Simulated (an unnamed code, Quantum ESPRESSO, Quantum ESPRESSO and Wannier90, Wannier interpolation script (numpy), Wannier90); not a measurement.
# 2H CrTe2 monolayer: anomalous Hall and Nernst conductivities from Wannier functions

Wanted: a Wannier model of 2H CrTe2 monolayer with spin–orbit coupling, checked against the run, and its Hall response.

Method: PBE, plane waves, spinors with spin–orbit coupling; Wannier interpolation, in Quantum ESPRESSO and Wannier90.

## (1) Starting point

The cell holds 3 atoms: 1 Cr and 2 Te. Cell: a = 3.529 Å, b = 3.529 Å, c = 16.590 Å, α = 90.0°, β = 90.0°, γ = 120.0°. own sheet built from covalent radii, 13 A of vacuum; start for a relaxation. Vacuum lies along c.

 

## (2) Coarse relaxation

The built sheet is only a guess, so atoms and in-plane cell are relaxed first, cheaply: no spin–orbit coupling and a coarse mesh. The height of the cell is held.

The input, input.yaml:

```yaml
crystal:
  lattice:
    - [3.52898, 0.0, 0.0]
    - [-1.76449, 3.056186, 0.0]
    - [0.0, 0.0, 16.59]
  atoms:
    - { symbol: Cr, position: [0.0, 0.0, 0.5], spin: 3.0 }
    - { symbol: Te, position: [0.33333333, 0.66666667, 0.60812708] }
    - { symbol: Te, position: [0.33333333, 0.66666667, 0.39187292] }
magnetization:
  spin_polarized: true
kpoints:
  mp_grid: { grid: [6, 6, 1] }
scf:
  occupations: { method: fermi_dirac, width: 0.05 }
  max_iter: 100
  lower_state_search: "off"
hamiltonian:
  xc: pbe
  pseudopotentials: { kind: paw, paw: { folder: soft_1 } }
relax:
  adjacent_minimum: "off"
  f_tol: 0.05
  max_steps: 40
  cell: { fix: [c, alpha, beta] }
```

Run with:

```bash
> dft run input.yaml --threads 4 --pin off --max-ram 10240MiB --backend cpu --events-out ev --progress --plain --runs-dir out
```

Numbers of over 12 decimals in the logs are rounded to 6 here.

Log:

```text
Engine: dft, x86_64-unknown-linux-gnu
Pseudopotentials: kind: paw
Pseudopotential: Cr, paw, valence charge 14, recommended cutoff 420 eV (normal), soft_1/Cr.paw
Pseudopotential: Te, paw, valence charge 16, recommended cutoff 420 eV (normal), soft_1/Te.paw
Functional definition: PBE
  parameter kappa = 0.804
  parameter beta = 0.066725
[...]
cell:  # Å, volume = 192.1550 Å³
    - [3.657104, 0, 0.0]
    - [-1.828552, 3.167145, 0.0]
    - [0.0, 0.0, 16.59]
  atoms:
    - { symbol: Cr, position: [3.7007434429898756e-17, 3.289549685743081e-17, 0.5] }
    - { symbol: Te, position: [0.333333, 0.666667, 0.602196] }
    - { symbol: Te, position: [0.333333, 0.666667, 0.397804] }
[key lines of the parts left out:]
SCF converged after 10 iterations
Magnetization: 2.0008 μB (24.0004 up, 21.9996 down)
Free energy (F): -17338.070674 eV
Fermi energy:    1.303648 eV
P = ⅓ Tr σ = -0.0067 GPa (-0.067 kbar)
```

The job ended after 7.7 s (4 threads of Intel Xeon Platinum 8375C at 2.90GHz (Ice Lake), shared host; peak memory 0.55 GiB; 28 s of CPU time).

Relaxation path:

| step | energy less that of the first step (eV) | largest force component (eV/Å) | pressure (GPa) | volume (Å³) |
| --- | --- | --- | --- | --- |
| 1 | 0.0000 | 0.4497 | 0.38 | 178.93 |
| 2 | -0.0237 | 0.8844 | 1.01 | 195.87 |
| 3 | -0.0966 | 0.0098 | 0.17 | 189.92 |
| 4 | -0.0980 | 0.0447 | 0.00 | 191.37 |
| 5 | -0.0984 | 0.0064 | 0.00 | 192.15 |
| 6* | -0.0995 | 0.0069 | -0.01 | 192.15 |

Relaxation steps marked * repeat the geometry before them on a plane-wave basis chosen anew for their cell, so energy and pressure can jump there.

Forces are held to the 12 operations that the run works with; a distortion that breaks them can't arise in this run.

| cell as run | before | after | change |
| --- | --- | --- | --- |
| a (Å) | 3.529 | 3.657 | +3.6 % |
| b (Å) | 3.529 | 3.657 | +3.6 % |

The atoms that moved most (Å, along periodic axes as changes of fractional coordinates times the final cell, across vacuum about the mean position):

| atom | dx | dy | dz | length |
| --- | --- | --- | --- | --- |
| Te2 | 0.000 | 0.000 | -0.098 | 0.098 |
| Te3 | 0.000 | 0.000 | 0.098 | 0.098 |

The relaxed structure:

```
Cr Te
1.0
     3.65710    0.00000    0.00000
    -1.82855    3.16715    0.00000
     0.00000    0.00000   16.59000
Cr Te
1 2
Cartesian
  0.0000 0.0000 8.2950
  0.0000 2.1114 9.9904
  0.0000 2.1114 6.5996
```

## (3) Relaxation

A finer mesh and a tighter force limit finish the relaxation; a new start also renews the basis for the changed cell.

input.yaml, the sections that differ from step 2:

```yaml
crystal:
  lattice:
    - [3.6571041673, 0.0, 0.0]
    - [-1.8285520836, 3.1671451131, 0.0]
    - [0.0, 0.0, 16.59]
  atoms:
    - { symbol: Cr, position: [0.0, 0.0, 0.5], spin: 3.0 }
    - { symbol: Te, position: [0.3333333333, 0.6666666667, 0.6021958879] }
    - { symbol: Te, position: [0.3333333333, 0.6666666667, 0.3978041121] }
kpoints:
  mp_grid: { grid: [8, 8, 1] }
relax:
  adjacent_minimum: "off"
  f_tol: 0.01
  max_steps: 60
  cell: { fix: [c, alpha, beta] }
# magnetization, scf, hamiltonian: as in step 2
```

Log:

```text
[...]
Crystal: 3 atoms, lattice volume = 192.155 Å³
Basis set: ecut = 420 eV, 3715 PW (Γ), exchange–correlation on 50×50×240 points (8 copies of the dense FFT grid, shifted against one another)
Bands: 30, of which v1, the nominal top of the filled ones, is band 23 counted from 1 (22 counted from 0)
Symmetry: 12 space group operations
[...]
--- Relaxed structure (3 steps of the walk, 2 accepted, 1 SCFs on fresh bases) ---
[...]
cell:  # Å, volume = 192.3450 Å³
    - [3.658911, -2.8881825794247914e-11, 0.0]
    - [-1.829456, 3.168710, 0.0]
    - [0.0, 0.0, 16.59]
  atoms:
    - { symbol: Cr, position: [0.0, -2.8783559898885975e-17, 0.5] }
    - { symbol: Te, position: [0.333333, 0.666667, 0.601989] }
    - { symbol: Te, position: [0.333333, 0.666667, 0.398011] }
[key lines of the parts left out:]
SCF converged after 9 iterations
Magnetization: 2.0004 μB (24.0002 up, 21.9998 down)
Free energy (F): -17338.071932 eV
Fermi energy:    1.298151 eV
P = ⅓ Tr σ = 0.0019 GPa (0.019 kbar)
```

Run time: 8.4 s. Hardware: 4 threads; peak memory 0.57 GiB; 31 s of CPU time.

Little changed from the start: no atom moved by 0.005 Å and no cell edge by 0.1 %.

The relaxations use PAW potentials, the runs below norm-conserving ones.

## (4) SCF on spinors

Without spin–orbit coupling the anomalous Hall conductivity of a collinear magnet vanishes, so the run uses two-component states. It also sets the energy scale for the windows of the Wannier step. With the coupling on, the direction of the moments lowers the symmetry and decides which components may be finite.

Starting order: parallel moments, majority spin along (0.00, 0.00, 1.00).

The input, scf.in:

```
&control
  calculation = 'scf', prefix = 'w', outdir = './tmp', pseudo_dir = './pseudo'
/
&system
  ibrav = 0, nat = 3, ntyp = 2
  ecutwfc = 80
  occupations = 'smearing', smearing = 'mp', degauss = 0.009996
  nbnd = 59
  noncolin = .true., lspinorb = .true.
  starting_magnetization(1) = 0.321, angle1(1) = 0.0000, angle2(1) = 0.0000
/
&electrons
  conv_thr = 1e-09, mixing_beta = 0.2, mixing_mode = 'plain', electron_maxstep = 100
/
CELL_PARAMETERS angstrom
 3.65891134 -0.00000000 0.00000000
 -1.82945567 3.16871017 0.00000000
 0.00000000 0.00000000 16.59000000
ATOMIC_SPECIES
 Cr 1.0 Cr.upf
 Te 1.0 Te.upf
ATOMIC_POSITIONS crystal
 Cr 0.00000000 -0.00000000 0.50000000
 Te 0.33333333 0.66666667 0.60198881
 Te 0.33333333 0.66666667 0.39801119
K_POINTS automatic
 7 7 1 0 0 0
```

Run with:

```bash
> OMP_NUM_THREADS=1 mpirun -n 4 pw.x -nk 4 -in scf.in > scf.out
```

Log:

```text
[excerpt: banner, timings and solver notes left out]
Program PWSCF v.7.5 starts
     bravais-lattice index     =            0
     lattice parameter (alat)  =       6.9143  a.u.
     unit-cell volume          =    1298.0081 (a.u.)^3
     number of atoms/cell      =            3
     number of atomic types    =            2
     number of electrons       =        46.00
     number of Kohn-Sham states=           59
     kinetic-energy cutoff     =      80.0000  Ry
     charge density cutoff     =     320.0000  Ry
     scf convergence threshold =      1.0E-09
     mixing beta               =       0.2000
     number of iterations used =            8  plain     mixing
     Exchange-correlation= PBE
                           (   1   4   3   4   0   0   0)
     Noncollinear calculation with spin-orbit
     celldm(1)=   6.914340  celldm(2)=   0.000000  celldm(3)=   0.000000
     celldm(4)=   0.000000  celldm(5)=   0.000000  celldm(6)=   0.000000
     crystal axes: (cart. coord. in units of alat)
               a(1) = (   1.000000  -0.000000   0.000000 )
               a(2) = (  -0.500000   0.866025   0.000000 )
               a(3) = (   0.000000   0.000000   4.534136 )
     reciprocal axes: (cart. coord. in units 2 pi/alat)
               b(1) = (  1.000000  0.577350 -0.000000 )
               b(2) = (  0.000000  1.154701 -0.000000 )
               b(3) = ( -0.000000 -0.000000  0.220549 )
     PseudoPot. # 1 for Cr read from file:
     ./pseudo/Cr.upf
     Pseudo is Norm-conserving + core correction, Zval = 14.0
     Generated using ONCVPSP code by D. R. Hamann
     PseudoPot. # 2 for Te read from file:
     ./pseudo/Te.upf
     Pseudo is Norm-conserving + core correction, Zval = 16.0
     Generated using ONCVPSP code by D. R. Hamann
     atomic species   valence    mass     pseudopotential
     Cr               14.00     1.00000     Cr( 1.00)
     Te               16.00     1.00000     Te( 1.00)
     12 Sym. Ops. (no inversion) found
   Cartesian axes
     site n.     atom                  positions (alat units)
         1        Cr     tau(   1) = (   0.0000000   0.0000000   2.2670678  )
         2        Te     tau(   2) = (  -0.0000000   0.5773503   2.7294989  )
         3        Te     tau(   3) = (  -0.0000000   0.5773503   1.8046367  )
     number of k points=    12  Methfessel-Paxton smearing, width (Ry)=  0.0100
                       cart. coord. in units 2pi/alat
        k(    1) = (   0.0000000   0.0000000   0.0000000), wk =   0.0204082
[... cut ...]
     2.5647   3.3346   3.4322   3.6514   3.7530   4.3741   5.7861   6.2508
     7.4258   7.5429   7.7877
          k =-0.1429 0.5774 0.0000 ( 15680 PWs)   bands (ev):
   -71.1535 -68.4917 -43.0404 -42.5547 -42.2853 -40.1092 -39.8157 -39.5259
   -35.9990 -35.9984 -35.9701 -35.9689 -35.9531 -35.9512 -35.9454 -35.9400
   -34.5523 -34.5505 -34.5117 -34.5104 -34.5009 -34.5006 -34.4870 -34.4865
   -34.4813 -34.4778 -34.4772 -34.4686  -9.4747  -9.3047  -8.6818  -8.4759
    -3.6703  -3.5834  -2.7342  -2.6679  -1.8131  -1.5240  -0.9348  -0.8377
    -0.6479  -0.5875   0.0860   0.0867   0.6357   0.6628   1.3007   2.3714
     2.7644   3.4649   3.5334   3.7357   3.8814   4.4416   4.8853   5.3518
     7.6838   7.8164   7.8889
          k =-0.2857 0.4949 0.0000 ( 15670 PWs)   bands (ev):
   -71.1535 -68.4916 -43.0408 -42.5547 -42.2856 -40.1096 -39.8157 -39.5263
   -35.9991 -35.9981 -35.9700 -35.9684 -35.9528 -35.9516 -35.9456 -35.9398
   -34.5521 -34.5498 -34.5110 -34.5103 -34.5008 -34.5006 -34.4870 -34.4868
   -34.4811 -34.4775 -34.4772 -34.4688  -9.4017  -9.2317  -8.6163  -8.4101
    -3.1317  -3.0914  -2.5756  -2.2559  -2.0218  -1.8152  -1.7366  -1.4152
    -1.3070  -1.2116   0.0119   0.0858   0.5594   0.6541   1.4794   2.2146
     2.6055   3.5329   3.5418   3.5577   3.7826   4.5399   5.3889   5.9267
     6.4166   6.7709   8.2983
     the Fermi energy is     1.3536 ev
!    total energy              =    -597.24612934 Ry
     estimated scf accuracy    <          4.2E-10 Ry
     smearing contrib. (-TS)   =      -0.00066549 Ry
     internal energy E=F+TS    =    -597.24546385 Ry
     The total energy is F=E-TS. E is the sum of the following terms:
     one-electron contribution =   -1845.17463033 Ry
     hartree contribution      =     924.30923131 Ry
     xc contribution           =    -124.91546295 Ry
     ewald contribution        =     448.53539812 Ry
     total magnetization       =     0.00    -0.00     2.07 Bohr mag/cell
     absolute magnetization    =     3.34 Bohr mag/cell
     convergence has been achieved in  17 iterations
     XML data file, charge density, pseudopotentials, collected wavefunctions
     Called by init_run:
     Called by electrons:
     Called by c_bands:
     Called by *egterg:
     Called by h_psi:
     General routines
     Parallel routines
=------------------------------------------------------------------------------=
   JOB DONE.
=------------------------------------------------------------------------------=
=------------------------------------------------------------------------------=
   JOB DONE.
=------------------------------------------------------------------------------=
```

Read from the output:

```
Fermi energy           : 1.354 eV
magnetization          : 0, 0, 2.07 μB
absolute magnetization : 3.34 μB
```

Spin moment in the sphere by atom:

| atom | x (μB) | y (μB) | z (μB) | size |
| --- | --- | --- | --- | --- |
| Cr1 | 0.00 | 0.00 | 2.47 | 2.47 |
| Te2 | 0.00 | 0.00 | -0.19 | 0.19 |
| Te3 | 0.00 | 0.00 | -0.19 | 0.19 |

The run ends ferromagnetic, in the typed pattern.

## (5) Reference path

A path that lies mostly off the mesh serves as the test of the interpolation.

The input, bands.in:

```
&control
  calculation = 'bands', prefix = 'w', outdir = './tmp', pseudo_dir = './pseudo', verbosity = 'low'
/
&system
  ibrav = 0, nat = 3, ntyp = 2
  ecutwfc = 80
  occupations = 'smearing', smearing = 'mp', degauss = 0.009996
  nbnd = 59
  noncolin = .true., lspinorb = .true.
  starting_magnetization(1) = 0.321, angle1(1) = 0.0000, angle2(1) = 0.0000
/
&electrons
  conv_thr = 1e-09, mixing_beta = 0.2, mixing_mode = 'plain', electron_maxstep = 100, diago_full_acc = .true.
/
CELL_PARAMETERS angstrom
 3.65891134 -0.00000000 0.00000000
 -1.82945567 3.16871017 0.00000000
 0.00000000 0.00000000 16.59000000
ATOMIC_SPECIES
 Cr 1.0 Cr.upf
 Te 1.0 Te.upf
ATOMIC_POSITIONS crystal
 Cr 0.00000000 -0.00000000 0.50000000
 Te 0.33333333 0.66666667 0.60198881
 Te 0.33333333 0.66666667 0.39801119
K_POINTS crystal_b
4
 0.00000000 0.00000000 0.00000000 10
 0.50000000 -0.00000000 0.00000000 10
 0.33333333 0.33333333 0.00000000 10
 0.00000000 0.00000000 0.00000000 10
```

Run with:

```bash
> OMP_NUM_THREADS=1 mpirun -n 4 pw.x -nk 4 -in bands.in > bands.out
```

Log:

```text
[excerpt: banner, timings and solver notes left out]
[banner, memory and clock lines left out]
     bravais-lattice index     =            0
     lattice parameter (alat)  =       6.9143  a.u.
     unit-cell volume          =    1298.0081 (a.u.)^3
     number of atoms/cell      =            3
     number of atomic types    =            2
     number of electrons       =        46.00
     number of Kohn-Sham states=           59
     kinetic-energy cutoff     =      80.0000  Ry
     charge density cutoff     =     320.0000  Ry
     Exchange-correlation= PBE
[...]
-36.0041 -36.0021 -35.9746 -35.9735 -35.9562 -35.9512 -35.9470 -35.9418
   -34.5594 -34.5580 -34.5112 -34.5089 -34.5087 -34.5076 -34.4907 -34.4848
   -34.4824 -34.4815 -34.4813 -34.4720 -11.1325 -11.0156 -10.0865  -9.8784
    -3.3788  -3.1450  -0.8689  -0.7507  -0.0267  -0.0054   0.0236   0.1032
     0.2092   0.6849   0.8519   1.1107   1.4060   2.7775   3.2971   3.4621
     3.7970   3.8812   4.1656   4.2645   4.3252   4.6396   5.3724   5.4882
     6.1171   6.1541   6.6975
     XML data file, pseudopotentials, collected wavefunctions
```

## (6) Non-self-consistent run

This interface needs every point of a uniform mesh, without symmetry, and many empty states for the outer window.

The input, nscf.in:

```
&control
  calculation = 'nscf', prefix = 'w', outdir = './tmp', pseudo_dir = './pseudo', verbosity = 'low'
/
&system
  ibrav = 0, nat = 3, ntyp = 2
  ecutwfc = 80
  occupations = 'smearing', smearing = 'mp', degauss = 0.009996
  nbnd = 122
  noncolin = .true., lspinorb = .true.
  starting_magnetization(1) = 0.321, angle1(1) = 0.0000, angle2(1) = 0.0000
  nosym = .true., noinv = .true.
/
&electrons
  conv_thr = 1e-09, mixing_beta = 0.2, mixing_mode = 'plain', electron_maxstep = 100, diago_full_acc = .true.
/
CELL_PARAMETERS angstrom
 3.65891134 -0.00000000 0.00000000
 -1.82945567 3.16871017 0.00000000
 0.00000000 0.00000000 16.59000000
ATOMIC_SPECIES
 Cr 1.0 Cr.upf
 Te 1.0 Te.upf
ATOMIC_POSITIONS crystal
 Cr 0.00000000 -0.00000000 0.50000000
 Te 0.33333333 0.66666667 0.60198881
 Te 0.33333333 0.66666667 0.39801119
K_POINTS crystal
16
 0.0000000000 0.0000000000 0.0000000000 0.06250000
 0.0000000000 0.2500000000 0.0000000000 0.06250000
 0.0000000000 0.5000000000 0.0000000000 0.06250000
 ... (the rest of the uniform mesh)
```

Run with:

```bash
> OMP_NUM_THREADS=1 mpirun -n 4 pw.x -nk 4 -in nscf.in > nscf.out
```

Log:

```text
[excerpt: banner, timings and solver notes left out]
[banner, memory and clock lines left out]
     bravais-lattice index     =            0
     lattice parameter (alat)  =       6.9143  a.u.
     unit-cell volume          =    1298.0081 (a.u.)^3
     number of atoms/cell      =            3
     number of atomic types    =            2
     number of electrons       =        46.00
     number of Kohn-Sham states=          122
     kinetic-energy cutoff     =      80.0000  Ry
     charge density cutoff     =     320.0000  Ry
[...]
13.6429  13.6582  13.7451  13.8309  15.3044  15.4297  15.8599  15.9029
    16.6692  16.7448  16.8996  16.9009  17.0076  17.1693  17.2825  17.3000
    17.3097  17.4315  17.8577  18.0564  18.1544  18.2220  18.6430  18.7150
    19.8352  19.9083  20.1005  20.1050  20.3003  20.3418  20.3754  20.4773
    20.5467  20.5716
     the Fermi energy is     1.3830 ev
     (compare with:     1.3536 eV, computed in scf)
     XML data file, pseudopotentials, collected wavefunctions
```

## (7) Overlaps, projections and spin matrices

Overlaps between neighbouring points give spreads and the position operator; the spin matrices serve the spin current.

The input, pw2wan.in:

```
&inputpp
  outdir = './tmp', prefix = 'w', seedname = 'w'
  write_mmn = .true., write_amn = .true., write_spn = .true., spn_formatted = .true.
/
```

Run with:

```bash
> OMP_NUM_THREADS=1 mpirun -n 4 pw2wannier90.x -in pw2wan.in > pw2wannier90.out
```

Log:

```text
[excerpt: banner, timings and solver notes left out]
[banner, memory and clock lines left out]
     Reading nscf_save data
     ./tmp/w.save/
     IMPORTANT: XC functional enforced from input :
     Exchange-correlation= PBE
                           (   1   4   3   4   0   0   0)
     Any further DFT definition will be discarded
     Please, verify this is what you really want
     Reading collected, re-writing distributed wavefunctions
      Spin CASE ( non-collinear )
  Wannier mode is: standalone
  -----------------
  *** Reading nnkp
  -----------------
[...]
0.000000    0.000000    2.267068  2  1  1    1.000000
[... cut ...]
  *** Compute  A projections
  Number of local k points =       16
  AMN calculated
  ---------------
  *** Compute  M
  ---------------
  Number of local k points =       16
  MMN calculated
  ------------------
  *** Compute  Spin
  ------------------
  Number of local k points =       16
  SPIN calculated
  *** Orbital terms are not computed
  *** SHC terms are not computed
  ----------------
  *** Write bands
  ----------------
  *** Plot info is not printed
  *** Parity info is not printed
  ------------
  *** Stop pp
  ------------
     Internal routines:
     Internal routines:
```

[end of part 1 of 3]

[Logs and program files are shortened in this print: banners, set-up blocks, solver, clock and traceback lines can be left out without a mark of their own.]

[Logs are printed without paths, hosts, clocks, repeated set-up lines and the standing remarks that a program may print on its own settings, such as how far it seeks lower states.]

[Hosts, paths, dates, database ids (printed as entryN), source tags and the programs' standing remarks are cut or masked in the printed files.]

[Where a cell is said to come from a database of computed structures, the database is the Materials Project.]

[Lattice constants of own cells that a recipe calls measured were typed without a cited source.]
